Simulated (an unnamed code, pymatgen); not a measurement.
# Indexing a powder pattern

Radiation: neutrons of λ = 2.41 Å. One phase. It contains Hg, Pd and V. Its calculated density is 11.17 g/cm³.

Simulated with pymatgen: kinematic powder neutron diffraction, constant wavelength, bound coherent scattering lengths of natural elements, Lorentz factor 1/(sin² θ cos θ), nuclear scattering alone; isotropic B of 0.4 Å² (Hg), 0.65 Å² (Pd) and 0.72 Å² (V). Listed are lines of intensity 1 or more between 0° and 120°.

```tsv
2θ (°)	I
19.304	25.6
34.833	5.2
40.128	6.4
50.085	1.5
53.420	4.9
54.167	57.7
60.395	24.4
65.369	100.0
71.649	2.5
73.543	49.6
76.875	8.9
84.024	2.6
84.234	10.6
87.255	4.0
94.514	2.4
96.936	4.6
102.867	52.3
104.944	2.0
113.695	3.6
115.684	34.8
119.316	6.8
```

Find the lattice, the cell and the symmetry.

The lines index on tetragonal axes, where 1/d² = (h² + k²)/a² + l²/c². Least squares over the listed lines gives 1/a² = 0.061699 and 1/c² = 0.019359 Å⁻².

```
 2θ (°)  1/d² obs  hkl  1/d² calc
 19.304   0.01936  001    0.01936
 34.833   0.06170  100    0.06170
 40.128   0.08106  101    0.08106
 50.085   0.12340  110    0.12340
 53.420   0.13914  102    0.13914
 54.167   0.14276  111    0.14276
 60.395   0.17423  003    0.17423
 65.369   0.20083  112    0.20083
 71.649   0.23593  103    0.23593
 73.543   0.24679  200    0.24679
 76.875   0.26615  201    0.26615
 84.024   0.30850  210    0.30849
 84.234   0.30975  004    0.30975
 87.255   0.32786  211    0.32785
 94.514   0.37145  104    0.37145
 96.936   0.38593  212    0.38593
102.867   0.42103  203    0.42103
104.944   0.43315  114    0.43315
113.695   0.48273  213    0.48273
115.684   0.49359  220    0.49359
119.316   0.51295  221    0.51295
```

Cell: a = 4.0259 Å, c = 7.1871 Å; volume 116.5 Å³.

In the true structure no condition holds for general hkl: the lattice is primitive. The space group sets no further condition on zones or rows. Absences alone leave P4, P-4, P4/m, P422, P4mm, P-42m, P-4m2 and P4/mmm; intensities must choose among them.

The cell's mass is ρV/1.6605 = 784 u, which 1 × VHgPd5 (783.63 u each) matches.

The structure behind the pattern is VHgPd5 in P4/mmm (no. 123):

| site | atom | x | y | z |
| --- | --- | --- | --- | --- |
| 1c | Hg | 1/2 | 1/2 | 0 |
| 4i | Pd | 0 | 1/2 | 0.2922 |
| 1a | Pd | 0 | 0 | 0 |
| 1b | V | 0 | 0 | 1/2 |

The structure is made up (other elements in a known structure type) and was relaxed with DFT (PBE) in that symmetry; it need not be stable.

Measured cost of the runs behind these results (VHgPd5), all on 4 threads of Arm Neoverse V2, shared host:

| program | run | level | atoms | k-mesh | cutoff | wall time |
| --- | --- | --- | --- | --- | --- | --- |
| pymatgen | neutron powder pattern | – | – | – | – | 1.8 s |
| unnamed code | cell relaxation | PBE, spin-polarised | 7 | 7×7×4 | 420 eV | 67 s |

[Logs are printed without paths, hosts, clocks, repeated set-up lines and the standing remarks that a program may print on its own settings, such as how far it seeks lower states.]

[A formula made up here can match a known compound.]
